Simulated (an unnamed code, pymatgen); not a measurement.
**TiZn6Cd: how the pattern answers strain component yy**

Space group P4/mmm (no. 123), a = 5.5403 Å, c = 3.9266 Å.

| site | atom | x | y | z |
| --- | --- | --- | --- | --- |
| 1b | Cd | 0 | 0 | 1/2 |
| 4j | Zn | 0.7383 | 0.7383 | 0 |
| 2e | Zn | 0 | 1/2 | 1/2 |
| 1d | Ti | 1/2 | 1/2 | 1/2 |

The structure is made up (other elements in a known structure type) and was relaxed with DFT (PBEsol) in that symmetry; it need not be stable.

The pattern is calculated, not measured: kinematic powder X-ray diffraction, neutral independent atoms without anomalous dispersion, Lorentz-polarisation factor of an unpolarised beam without monochromator (pymatgen; no thermal factor).

Radiation: Cu Kα (mean) X-rays, λ = 1.54184 Å; lines of intensity 1 or more. The frame has x along a, y in the ab plane and z along c*. The series: strain component yy, fractional coordinates held.

Lines within 0.002° are merged and each list is scaled to its strongest, cut at its first lines and, in the strained lists, at 1. Unstrained pattern:

```
2θ (°)   d (Å)      I  hkl
15.997  5.5403    2.7  100
27.849  3.2036    5.9  101
36.256  2.4777    2.9  210
39.824  2.2636  100.0  201
43.173  2.0954    1.0  211
46.241  1.9633   16.2  002
46.353  1.9588   31.5  220
49.346  1.8468    1.3  300
60.132  1.5388    1.3  212
65.197  1.4309    2.2  321
67.552  1.3867   19.0  222
67.641  1.3851    9.3  400
81.299  1.1834   11.1  203
81.464  1.1814   21.2  421
```

Strain +0.003: cell a = 5.5403 Å, b = 5.5569 Å, c = 3.9266 Å, α = 90.00°, β = 90.00°, γ = 90.00°; space group Pmmm.

| 2θ (°) | I | hkl |
| --- | --- | --- |
| 15.949 | 2.7 | 010 |
| 15.997 | 2.7 | 100 |
| 27.820 | 5.8 | 011 |
| 27.849 | 5.8 | 101 |
| 36.167 | 3.0 | 120 |
| 36.234 | 2.9 | 210 |
| 39.741 | 100.0 | 021 |
| 39.824 | 99.4 | 201 |
| 43.096 | 1.0 | 121 |
| 43.154 | 1.0 | 211 |
| 46.241 | 32.2 | 002 |
| 46.280 | 62.9 | 220 |
| 49.189 | 1.3 | 030 |
| 49.346 | 1.3 | 300 |
| 60.070 | 1.3 | 122 |
| 60.116 | 1.3 | 212 |
| 65.066 | 2.2 | 231 |
| 65.139 | 2.2 | 321 |
| 67.411 | 9.3 | 040 |
| 67.495 | 37.9 | 222 |
| 67.641 | 9.2 | 400 |
| 81.246 | 11.1 | 023 |
| 81.250 | 21.2 | 241 |
| 81.299 | 11.1 | 203 |
| 81.411 | 21.1 | 421 |

Strain +0.015: cell a = 5.5403 Å, b = 5.6234 Å, c = 3.9266 Å, α = 90.00°, β = 90.00°, γ = 90.00°; space group Pmmm.

| 2θ (°) | I | hkl |
| --- | --- | --- |
| 15.759 | 2.7 | 010 |
| 15.997 | 2.7 | 100 |
| 27.709 | 5.8 | 011 |
| 27.849 | 5.7 | 101 |
| 35.814 | 3.0 | 120 |
| 36.146 | 2.9 | 210 |
| 39.416 | 100.0 | 021 |
| 39.824 | 97.1 | 201 |
| 42.791 | 1.0 | 121 |
| 43.078 | 1.0 | 211 |
| 45.993 | 62.6 | 220 |
| 46.241 | 31.4 | 002 |
| 48.570 | 1.3 | 030 |
| 49.346 | 1.3 | 300 |
| 59.831 | 1.3 | 122 |
| 60.056 | 1.3 | 212 |
| 64.550 | 2.2 | 231 |
| 64.910 | 2.1 | 321 |
| 66.510 | 9.5 | 040 |
| 67.270 | 37.4 | 222 |
| 67.641 | 9.0 | 400 |
| 80.409 | 21.3 | 241 |
| 81.036 | 10.9 | 023 |
| 81.201 | 20.8 | 421 |
| 81.299 | 10.8 | 203 |
| 84.823 | 9.4 | 042 |

At strain +0.015, 201 at 39.824° splits into 39.416° (021) and 39.824° (201); 220 at 46.353° moves to 45.993°; 421 at 81.464° splits into 80.409° (241) and 81.201° (421); 222 at 67.552° moves to 67.270°. The symmetry falls from P4/mmm to Pmmm. A line shifts by Δ(2θ) = −2 tan θ Δd/d, more at high angle for equal Δd/d.

**Question.** Another member of the series gives these lines. What strain (same component and sign)?

```tsv
2θ (°)	I
15.869	2.7
15.997	2.7
27.774	5.8
27.849	5.8
36.018	3.0
36.197	2.9
39.605	100.0
39.824	98.4
42.968	1.0
43.122	1.0
46.159	62.8
46.241	31.9
48.929	1.3
49.346	1.3
59.970	1.3
60.091	1.3
64.849	2.2
65.043	2.2
```

The line 030 stands at 49.189° for +0.003 and 48.570° for +0.015. Here it is at 48.929°, which interpolates to +0.0080. Strain +0.008; cell a = 5.5403 Å, b = 5.5846 Å, c = 3.9266 Å, α = 90.00°, β = 90.00°, γ = 90.00°.

Wall times in the study that this comes from, which may hold more runs than are used here (TiZn6Cd), all on 4 threads of Arm Neoverse V1, shared host:

| program | run | level | atoms | k-mesh | cutoff | runs | wall time |
| --- | --- | --- | --- | --- | --- | --- | --- |
| pymatgen | X-ray powder pattern | – | – | – | – | 4 | 1.5 to 1.6 s each |
| unnamed code | cell relaxation | PBEsol | 8 | 5×5×7 | 420 eV | 1 | 27 s |

[Logs are printed without paths, hosts, clocks, repeated set-up lines and the standing remarks that a program may print on its own settings, such as how far it seeks lower states.]

[A formula made up here can match a known compound.]
